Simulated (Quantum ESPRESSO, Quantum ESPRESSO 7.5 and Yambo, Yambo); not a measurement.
# Gap slopes of WS2 (Tungstenite) from G0W0 (hydrostatic strain)

Does PBEsol give the same change of gap under hydrostatic strain as G0W0? The case is WS2 (Tungstenite).

Program: Quantum ESPRESSO 7.5 and Yambo 5.3.0. Level of theory: PBEsol and many-body steps on it, plane waves. Results are calculated unless marked as measured.

**1. Starting point**

It takes space group R3m (No. 160, trigonal). The conventional cell has a = 3.158 Å, b = 3.158 Å, c = 18.490 Å, α = 90.00°, β = 90.00°, γ = 120.00°. Nearest to W lie 6 S at 2.39 to 2.42 Å. Nearest to S lie 3 W at 2.39 Å. Nearest to S lie 3 W at 2.42 Å. Farther neighbours and most contacts between anions are not listed.

The cell and positions come from the Crystallography Open Database and are kept as given unless a step says otherwise. Spin-orbit coupling is left out unless a step names it.

**2. Ground state**

This step: Quantum ESPRESSO 7.5; DFT, PBEsol, plane waves, norm-conserving pseudopotentials.

The ground-state density comes first.

pw.in reads:

```
&control
  calculation = 'scf'
  prefix = 'x'
  outdir = 'o'
  pseudo_dir = 'pseudo'
/
&system
  ibrav = 0
  nat = 3
  ntyp = 2
  ecutwfc = 62.0
  nbnd = 18
  force_symmorphic = .true.
/
&electrons
  conv_thr = 1e-10
  electron_maxstep = 80
  mixing_beta = 0.5
/
ATOMIC_SPECIES
  W 183.84 W.upf
  S 32.06 S.upf
CELL_PARAMETERS angstrom
  1.5790000000 0.9116360751 6.1633333333
  -1.5790000000 0.9116360751 6.1633333333
  0.0000000000 -1.8232721501 6.1633333333
ATOMIC_POSITIONS crystal
  W 0.0000000000 0.0000000000 0.0000000000
  S 0.2497000000 0.2497000000 0.2497000000
  S 0.4190000000 0.4190000000 0.4190000000
K_POINTS automatic
  8 8 8 0 0 0
```

Run with:

```
$ OMP_NUM_THREADS=1 mpirun -n 4 pw.x -nk 4 -in pw.in > pw.out
```

The log of the run:

```text
Program PWSCF v.7.5 starts

     This program is part of the open-source Quantum ESPRESSO suite
     for quantum simulation of materials; please cite
         "P. Giannozzi et al., J. Phys.:Condens. Matter 21 395502 (2009);
         "P. Giannozzi et al., J. Phys.:Condens. Matter 29 465901 (2017);
         "P. Giannozzi et al., J. Chem. Phys. 152 154105 (2020);
     in publications or presentations arising from this work. More details at
     Message from routine setup:
[...]
The total energy is the sum of the following terms:
     one-electron contribution =     -81.87259748 Ry
     hartree contribution      =      51.50183241 Ry
     xc contribution           =     -45.63212904 Ry
     ewald contribution        =    -119.92622817 Ry

     convergence has been achieved in  11 iterations

     XML data file, charge density, pseudopotentials, collected wavefunctions

=------------------------------------------------------------------------------=
   JOB DONE.
=------------------------------------------------------------------------------=
[key lines of the parts left out:]
!    total energy              =    -195.92912228 Ry
```

The job ended after 45 s (4 MPI ranks of Arm Neoverse V1, shared host; peak memory 0.34 GiB).

This step gave:

```yaml
total_energy: -2665.7515 eV
gap: 1.124 eV
k_of_the_valence_top: -0.5, -0.5, -0.5
k_of_the_conduction_bottom: 0, 0.125, -0.25
least_direct_gap: 2.290 eV
```

The gap is indirect, with the least direct gap 1.17 eV higher.

**3. Empty states on the mesh, 4×4×4 mesh, 235 bands**

The sums over transitions need many empty states on a uniform mesh; this step solves for them.

Changes to pw.in since step 2:

```diff
@@ -1,3 +1,3 @@
 &control
-  calculation = 'scf'
+  calculation = 'nscf'
   prefix = 'x'
@@ -11,3 +11,3 @@
   ecutwfc = 62.0
-  nbnd = 18
+  nbnd = 235
   force_symmorphic = .true.
@@ -15,5 +15,6 @@
 &electrons
-  conv_thr = 1e-10
+  conv_thr = 1e-9
   electron_maxstep = 80
-  mixing_beta = 0.5
+  diago_full_acc = .true.
+  diago_thr_init = 5e-6
 /
@@ -31,2 +32,2 @@
 K_POINTS automatic
-  8 8 8 0 0 0
+  4 4 4 0 0 0
```

The log of the run:

```text
[banner, memory and clock lines left out]
Program PWSCF v.7.5 starts

     Atomic positions and unit cell read from directory:
     o/x.save/

     Message from routine setup:
     using ibrav=0 with symmetry is DISCOURAGED, use correct ibrav instead

     G-vector sticks info

     bravais-lattice index     =            0
     lattice parameter (alat)  =      12.1460  a.u.
     unit-cell volume          =     359.2255 (a.u.)^3
     number of atoms/cell      =            3
     number of atomic types    =            2
     number of electrons       =        26.00
[...]
k = 0.0000-0.5875 0.0869 (  2968 PWs)   bands (ev):

[...]
[... 18 further rows ...]
[...]
146.5729 146.8781 147.1991

          k = 0.0000 1.1751-0.1738 (  2948 PWs)   bands (ev):

[...]
63.0760  63.4642  63.6241  65.7292  66.2313  66.2691  66.8328  67.1367
     [... 18 further rows ...]
   143.8145 144.3839 144.8079 145.7136 145.9994 146.4513 146.6872 146.8732
   147.0677 147.7115 148.0246

          k =-0.5088-0.2938 0.1738 (  2970 PWs)   bands (ev):

     [... further k-points ...]

     highest occupied, lowest unoccupied level (ev):    11.6538   12.9775

     XML data file, pseudopotentials, collected wavefunctions
```

Elapsed: 54 s, on 4 MPI ranks; peak memory 0.49 GiB.

This step gave:

```yaml
gap: 1.324 eV
k_of_the_valence_top: -0.5, -0.5, -0.5
k_of_the_conduction_bottom: 0, 0, 0.25
least_direct_gap: 2.290 eV
k_points_computed: 13
lowest_point_of_the_top_converged_band_above_the_valence_top: 134.5901 eV
```

On this mesh the gap is 1.324 eV. The earlier step found 1.124 eV, so this mesh misses an edge.

**4. Conversion and set-up**

This step: Yambo 5.3.0; conversion and set-up on PBEsol, plane waves, norm-conserving pseudopotentials.

The states are converted to the many-body program's format and the q mesh is built.

Run with:

```
$ (cd o/x.save; p2y > p2y.log; mv SAVE ../..); yambo > setup.log
```

The log of the run:

```text
 Yambo, version 5.3.0

 [02] CORE Variables Setup
 =========================

  [02.01] Unit cells
  ==================

  Cell kind             :  Unknown
  Atoms in the cell     :  W  S
  number of W  atoms    :  1
  number of S  atoms    :  2

  List of atomic masses
  Mass of W     :  183.8400
  Mass of S     :  32.06000

  List of atomic coordinates    : [cc]
  W1       :  0.000000  0.000000  0.000000  order 1
  S1       : -0.38541E-16  0.47187E-10   8.7248      order 2
  S2       : -0.48018E-16  0.79180E-10   14.640      order 3

[...]
Q [ 1]         [rlu]:  0.000000  0.000000  0.000000
 Q [ 2]         [rlu]: -0.56222E-16 -0.56222E-16  0.25000
 Q [ 3]         [rlu]:  0.33238E-16  0.33238E-16 -0.50000
[...]
Q [ 8]         [rlu]:  0.250000  0.250000  0.250000
 Q [ 9]         [rlu]:  0.250000  0.250000  0.500000
 Q [10]         [rlu]:  0.250000  0.250000 -0.250000
 Q [11]         [rlu]:  0.250000  0.500000  0.500000
 Q [12]         [rlu]:  0.250000  0.500000  0.750000
 Q [13]         [rlu]: -0.500000 -0.500000 -0.500000

  [03.01] X indexes
  =================

   [03.01.01] Sigma indexes
   ========================

 [06] Game Over & Game summary
```

**5. G0W0, strain +0 %**

Now the one-shot GW correction: screening in the RPA, then the self-energy of the levels asked for.

This step: G0W0 on PBEsol, plane waves, norm-conserving pseudopotentials.

gw1.in reads:

```
HF_and_locXC
gw0
dyson
ppa
em1d
rim_cut
RandQpts= 1000000
RandGvec= 1 RL
EXXRLvcs= 62 Ry
VXCRLvcs= 248 Ry
Chimod= "HARTREE"
% BndsRnXp
 1 | 235 |
%
NGsBlkXp= 17 Ry
% LongDrXp
 1 | 1 | 1 |
%
% GbndRnge
 1 | 235 |
%
DysSolver= "n"
ExtendOut
PPAPntXp= 27.21138 eV
% QPkrange
 13 | 13 | 12 | 15 |
 2 | 2 | 12 | 15 |
 1 | 1 | 12 | 15 |
%
```

Run with:

```
$ OMP_NUM_THREADS=1 mpirun -n 4 yambo -F gw1.in -J gw1 -C gw1 > gw1.log
```

The log of the run:

```text
 Yambo, version 5.3.0

 [02] CORE Variables Setup
 =========================

  [... cell, symmetries and grids as in the set-up ...]

  [02.05] Energies & Occupations
  ==============================

  [X] === General ===
  [X] Electronic Temperature                        :  0.000000  0.000000 [eV K]
  [X] Bosonic    Temperature                        :  0.000000  0.000000 [eV K]
  [X] Finite Temperature mode                       : no
  [X] El. density                                   :  0.48843E+24 [cm-3]
  [X] Fermi Level                                   :  11.65376 [eV]

  [X] === Gaps and Widths ===
  [X] Conduction Band Min                           :  1.323713 [eV]
  [X] Valence Band Max                              :  0.000000 [eV]
  [X] Filled Bands                                  :  13
  [X] Empty Bands                                   :   14  235
  [X] Direct Gap                                    :  2.289707 [eV]
  [X] Direct Gap localized at k                     :  13
  [X] Indirect Gap                                  :  1.323713 [eV]
  [X] Indirect Gap between kpts                     :  13   2
  [X] Last valence band width                       :  1.744590 [eV]
  [X] 1st conduction band width                     :  0.965995 [eV]

 [03] Transferred momenta grid and indexing
 ==========================================

 IBZ Q-points                                      :  13
 BZ  Q-points                                      :   64

 K/Q-points units:
 rlu = crystal or reduced units; cc = cartesian coordinates; iku = interal k-units

 Q [ 1]         [rlu]:  0.000000  0.000000  0.000000
 Q [ 2]         [rlu]: -0.56222E-16 -0.56222E-16  0.25000
 Q [ 3]         [rlu]:  0.33238E-16  0.33238E-16 -0.50000
[...]
Q [ 8]         [rlu]:  0.250000  0.250000  0.250000
 Q [ 9]         [rlu]:  0.250000  0.250000  0.500000
 Q [10]         [rlu]:  0.250000  0.250000 -0.250000
 Q [11]         [rlu]:  0.250000  0.500000  0.500000
 Q [12]         [rlu]:  0.250000  0.500000  0.750000
 Q [13]         [rlu]: -0.500000 -0.500000 -0.500000

 [04] Coloumb potential Random Integration (RIM)
 ===============================================

  [04.01] RIM initialization
  ==========================

  * Diagonal components only detected *

  8 x (sBL volume)        :  0.086314 [a.u.]
  sBZ random points       :  1000000
  Points outside the sBZ  :   7973991
  RL volume               :  0.690514 [a.u.]
  Integrated volume       :  0.692766 [a.u.]

  [04.02] RIM integrals
  =====================

  Gamma point sphere radius             :  0.080164 [a.u.]
  Points outside the sphere             :   807338
  [Int_sBZ(q=0) 1/q^2]*(Vol_sBZ)^(-1/3) =:  7.311716
                                 should be <:  7.795600

  Summary of Coulomb integrals for non-metallic bands |Q|[au] RIM/Bare

  Q [1] 0.100000E-4 0.937929 * Q [8] 0.134867 0.695428
[...]
[xc] LIBXC used to calculate xc functional
  PP Number of Atomic Species                      :  2
  NLCC RL compoments                               :  23591
  PP Number of Atomic Species                      :  2
  NLCC RL compoments                               :  23591

 [xc] E_xc :  -12.11677 [Ha]
      E_xc :  -24.23355 [Ry]

  Local XC kind (lXC) : Perdew, Burke & Ernzerhof SOL(X)+Perdew, Burke & Ernzerhof SOL(C)
  Non-Local XC kind (nlXC) : Hartree-Fock

  Corrections @ K [1] :  [eV]
 <12|nlXC|12> = -16.21236 -0.50641E-17 <12|lXC|12> = -13.71344  0.18880E-15
 <13|nlXC|13> = -15.44126 -0.22794E-17 <13|lXC|13> = -14.35669  0.14302E-19
 <14|nlXC|14> = -10.49920  0.11176E-17 <14|lXC|14> = -15.02251 -0.18882E-15
[...]
Corrections @ K [2] :  [eV]
[...]
Corrections @ K [13] :  [eV]
[...]
<14|nlXC|14> = -10.56592  0.17491E-18 <14|lXC|14> = -15.10700 -0.94408E-16
 <15|nlXC|15> = -10.56592  0.41761E-18 <15|lXC|15> = -15.10700  0.11801E-15

  [07.01] Hartree-Fock occupations report
  =======================================

  [Hartree-Fock] === General ===
  [Hartree-Fock] Electronic Temperature             :  0.000000  0.000000 [eV K]
  [Hartree-Fock] Bosonic    Temperature             :  0.000000  0.000000 [eV K]
  [Hartree-Fock] Finite Temperature mode            : no
  [Hartree-Fock] El. density                        :  0.48843E+24 [cm-3]
  [Hartree-Fock] Fermi Level                        :  11.65376 [eV]

  [Hartree-Fock] === Gaps and Widths ===
  [Hartree-Fock] Conduction Band Min                :  1.415708 [eV]
  [Hartree-Fock] Valence Band Max                   : -0.328961 [eV]
  [Hartree-Fock] Filled Bands                       :  13
  [Hartree-Fock] Empty Bands                        :   14  235
  [Hartree-Fock] Direct Gap                         :  2.547319 [eV]
  [Hartree-Fock] Direct Gap localized at k          :   8
  [Hartree-Fock] Indirect Gap                       :  1.744668 [eV]
  [Hartree-Fock] Indirect Gap between kpts          :   8   6
  [Hartree-Fock] Last valence band width            :  2.719260 [eV]
  [Hartree-Fock] 1st conduction band width          :  5.415080 [eV]

 [08] Dyson equation: Newton solver
 ==================================

  [08.01] G0W0 (W PPA)
  ====================

  [  GW  ] Bands range     :    1  235
  [GW/PPA] G damping       :  0.100000 [eV]

  QP @ state[ 1 ] K range:  1  2
  QP @ state[ 1 ] b range:  12  15
  QP @ state[ 2 ] K range:  13  13
  QP @ state[ 2 ] b range:  12  15

   Sc/G bands                                       :    1  235
   Sc/G damping                                     :  0.100000 ev
   Sc bands terminator                              : no
   Sx RL components                                 :  2975

   QP @ state[ 1 ] K range                          :  1  2
   QP @ state[ 1 ] b range                          :  12  15
   QP @ state[ 2 ] K range                          :  13  13
   QP @ state[ 2 ] b range                          :  12  15
   GF energies kind                                 : Perdew, Burke & Ernzerhof SOL(X)+Perdew, Burke & Ernzerhof SOL(C)
   GF WF`s kind                                     : Perdew, Burke & Ernzerhof SOL(X)+Perdew, Burke & Ernzerhof SOL(C)
   Xs energies kind                                 : Perdew, Burke & Ernzerhof SOL(X)+Perdew, Burke & Ernzerhof SOL(C)
   Xs WF`s kind                                     : Perdew, Burke & Ernzerhof SOL(X)+Perdew, Burke & Ernzerhof SOL(C)

 [11] Game Over & Game summary
```

Numbers from this step:

```
G0W0 gap on the points computed              : 1.847 eV
starting gap on the mesh                     : 1.324 eV
k of the valence top                         : -0.5, -0.5, -0.5
k of the conduction bottom                   : 0, 0, 0.25
least direct G0W0 gap on the computed points : 2.810 eV
Z at the valence top                         : 0.7875
Z at the conduction bottom                   : 0.7953
```

The gap on the mesh goes from 1.32 eV to 1.85 eV, a correction of +0.52 eV. The start differs from the 1.12 eV found before because the two sample other k points.

[end of part 1 of 2]

[Paths, hosts, dates, memory and timing lines, banners, echoed tables and standing remarks are left out of the program output.]

[Logs are printed without paths, hosts, clocks, repeated set-up lines and the standing remarks that a program may print on its own settings, such as how far it seeks lower states.]

[Runs of the session that timed out or met a known fault of the program may be left out.]

[Hosts, paths, dates, database ids (printed as entryN), source tags and the programs' standing remarks are cut or masked in the printed files.]
